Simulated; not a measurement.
# Simulated STM of 1T-CdClBr, 2 layers, AA, part 2 of 2

Wanted: filled- and empty-state images of 1T-CdClBr, 2 layers, AA.

Plane-wave DFT, r2SCAN-D4, built-in PAW (the session's first sound run).

So far. Step 2 (Relaxation): The lattice constant a goes from 3.990 to 3.919 Å.

### 3. Images and spectra (continued)

Band density in the ca plane at fractional y = 0.000, with atoms of Cd within 0.2 Å of it.

Values in Å⁻³, 6 rows by 16 columns, each cell a mean:
```
0.00 0.00 0.00 0.00 0.00 0.01 0.02 0.14 0.01 0.00 0.00 0.01 0.01 0.14 0.02 0.00
0.00 0.00 0.00 0.00 0.01 0.05 0.03 0.01 0.01 0.01 0.01 0.04 0.04 0.01 0.01 0.01
0.00 0.00 0.00 0.00 0.02 0.11 0.08 0.01 0.03 0.02 0.02 0.10 0.09 0.01 0.02 0.03
0.00 0.00 0.00 0.00 0.02 0.09 0.07 0.01 0.02 0.02 0.01 0.08 0.08 0.01 0.02 0.02
0.00 0.00 0.00 0.00 0.01 0.03 0.02 0.02 0.01 0.01 0.01 0.03 0.02 0.02 0.01 0.01
0.00 0.00 0.00 0.00 0.00 0.00 0.02 0.20 0.01 0.00 0.00 0.00 0.01 0.20 0.02 0.00
```
Columns run along c (16.0 Å, from fractional 0.11 to 0.72 of the cell), rows up along a (3.9 Å). Atoms in or near the plane, at fractional coordinates: Cd at (0.39, 0.00), Cd at (0.62, 0.00).

Band density in the ca plane at fractional y = 0.000, with atoms of Cd within 0.2 Å of it.

Ten steps, logarithmic in the rise over the least value, from '0' (0.00 × 1e-3 Å⁻³) to '9' (2.99 × 1e-3 Å⁻³), each cell a mean:
```
00000000000001122344566588687655444445654765
00000000000001123334456667777654443334565556
00000000000001123333335677765544433322345665
00000000000001123332101455433334433210023443
00000000000001123332120133211233333211102221
00000000000001123332110244322233333211012331
00000000000001123332113566654444433211134554
00000000000001123333446777776554443333456666
00000000000001123344566556787655443344564445
00000000000001122344566699688765444445656984
```
Columns run along c (16.0 Å, from fractional 0.05 to 0.66 of the cell), rows up along a (3.9 Å). Atoms in or near the plane, at fractional coordinates: Cd at (0.39, 0.00), Cd at (0.62, 0.00).

Over the biases and setpoints the corrugation runs from 0.034 to 0.83 Å.

### 4. Varying the input

A run with a changed input: it repeats the earlier run that gave the images with kpoints.mp_grid.grid from [18, 18, 1] to [5, 5, 1]; its output block differs too.

The input, input.yaml:

```yaml
crystal:
  lattice:
    - [3.9189496874, 0.0, 0.0]
    - [-1.9594748437, 3.3939099854, 0.0]
    - [0.0, 0.0, 26.1381773457]
  atoms:
    - { symbol: Br, position: [0.6666666667, 0.3333333333, 0.3251948247] }
    - { symbol: Cd, position: [0.0, 0.0, 0.3864152511] }
    - { symbol: Cl, position: [0.3333333333, 0.6666666667, 0.4400419282] }
    - { symbol: Br, position: [0.6666666667, 0.3333333333, 0.5599738527] }
    - { symbol: Cd, position: [0.0, 0.0, 0.6210336852] }
    - { symbol: Cl, position: [0.3333333333, 0.6666666667, 0.6748051753] }
kpoints:
  mp_grid: { grid: [5, 5, 1] }
hamiltonian:
  xc: r2scan
  dispersion: d4
scf:
  occupations: { method: fermi_dirac, width: 0.05 }
  convergence: { dr2_threshold: 1.0e-09 }
  n_extra_bands: 13
efield:
  axis: 3
  dipole_correction: true
  ramp_position: 0.97
  ramp_width: 0.06
output:
  band_densities: [{ e_range: [-2.0, 0] }, { e_range: [0, 2.0] }]
  write_potential: true
  write_density: true
  volumetric_format: npy
```

The run is started by

```console
$ dft run input.yaml --threads 4 --pin off --max-ram 6144MiB --backend cpu --events-out ev --progress --plain --runs-dir out
```

Wall time 6.3 s (4 threads of Arm Neoverse V2, shared host); peak memory 1.2 GiB.

```csv
quantity,this run,earlier run,difference
"ionisation energy, upper face (eV)",7.773,7.775,-0.0014
"electron affinity, upper face (eV)",4.011,4.011,-4.7e-4
dipole along the normal (e·Å),-0.01787,-0.01786,-1.9e-5
gap on the k-mesh (eV),3.763,3.764,-9.5e-4
decay constant at -2 V (Å⁻¹),2.329,1.548,0.78
decay constant at +2 V (Å⁻¹),1.008,1.001,0.0072
"corrugation at +2 V, setpoint from 2.5 Å (Å)",0.1367,0.1460,-0.0093
```

What moves beyond 0.01 in its unit (for the dipole 0.5 % and 5e-5 e·Å, for corrugations under 0.1 Å a tenth of their size): decay constant at -2 V (+0.781 Å⁻¹).

The change shows in the results, which are not taken further.

### 5. The same run with other settings

Another changed input: it repeats the earlier run that gave the images with efield.ramp_width from 0.06 to 0.15, efield.dipole_correction from true to false and efield.amplitude to 0.1; its output block differs too.

input.yaml, as its differences from that of step 4:

```diff
@@ -13,3 +13,3 @@
 kpoints:
-  mp_grid: { grid: [5, 5, 1] }
+  mp_grid: { grid: [18, 18, 1] }
 hamiltonian:
@@ -23,5 +23,6 @@
   axis: 3
-  dipole_correction: true
+  dipole_correction: false
   ramp_position: 0.97
-  ramp_width: 0.06
+  ramp_width: 0.15
+  amplitude: 0.1
 output:
```

It took 43 s on 4 threads; peak memory 1.7 GiB; 2.8 min of CPU time.

```csv
quantity,this run,earlier run,difference
dipole along the normal (e·Å),0.06391,-0.01786,0.082
gap on the k-mesh (eV),3.604,3.764,-0.16
decay constant at -2 V (Å⁻¹),1.562,1.548,0.014
"corrugation at -2 V, setpoint from 2.5 Å (Å)",0.4481,0.6049,-0.16
decay constant at +2 V (Å⁻¹),1.091,1.001,0.090
"corrugation at +2 V, setpoint from 2.5 Å (Å)",0.1853,0.1460,0.039
```

The applied field differs between the two, so the dipoles differ in any case.

With the dipole correction off, the periodic images add a field of their own to the typed one.

Besides the dipole, what moves beyond 0.01 in its unit (for the dipole 0.5 % and 5e-5 e·Å, for corrugations under 0.1 Å a tenth of their size): gap on the k-mesh (-0.16 eV), corrugation at -2 V, setpoint from 2.5 Å (-0.157 Å), decay constant at +2 V (+0.0901 Å⁻¹), corrugation at +2 V, setpoint from 2.5 Å (+0.0393 Å) and decay constant at -2 V (+0.014 Å⁻¹).

These numbers are not those of the isolated slab.

### 6. Outcome

```json
{
 "ionisation energy, upper face": "7.77 eV",
 "filled states, sample bias -2 V, setpoint the mean density at 2.5 Å": "corrugation 0.60 Å, highest 0.9 Å off the nearest upper atom (Cl)",
 "filled states, sample bias -2 V, setpoint the mean density at 4 Å": "corrugation 0.090 Å, highest 1.1 Å off the nearest upper atom (Cl)",
 "filled states, sample bias -3 V, setpoint the mean density at 2.5 Å": "corrugation 0.83 Å, highest over Cl",
 "filled states, sample bias -3 V, setpoint the mean density at 4 Å": "corrugation 0.37 Å, highest over Cl",
 "empty states, sample bias +2 V, setpoint the mean density at 2.5 Å": "corrugation 0.15 Å, highest over Cl",
 "empty states, sample bias +2 V, setpoint the mean density at 4 Å": "corrugation 0.034 Å, highest over Cl",
 "empty states, sample bias +3 V, setpoint the mean density at 2.5 Å": "corrugation 0.17 Å, highest over Cl",
 "empty states, sample bias +3 V, setpoint the mean density at 4 Å": "corrugation 0.063 Å, highest over Cl"
}
```

In words: The bright spots lie over a point to the side of Cl or, by bias and height, over a site between the upper atoms or, by bias and height, over Cl in the filled states and over Cl in the empty states, with corrugations from 0.034 to 0.83 Å. Between 3 and 5 Å the density falls as exp(−2κz) with κ from 0.97 to 1.62 Å⁻¹, so the current drops by a factor of 6.9 to 25 per ångström. Biases count from the Fermi level of the run, which lies in the gap, so windows that don't reach a band edge give no image. The Tersoff-Hamann model takes an s-wave tip and leaves out forces between tip and sample. Images nearer than 3 Å are at the edge of what it can describe. Spin-orbit coupling is left out, which matters for the bands of elements this heavy.

[Logs are printed without paths, hosts, clocks, repeated set-up lines and the standing remarks that a program may print on its own settings, such as how far it seeks lower states.]

[Hosts, paths, dates, database ids (printed as entryN), source tags and the programs' standing remarks are cut or masked in the printed files.]
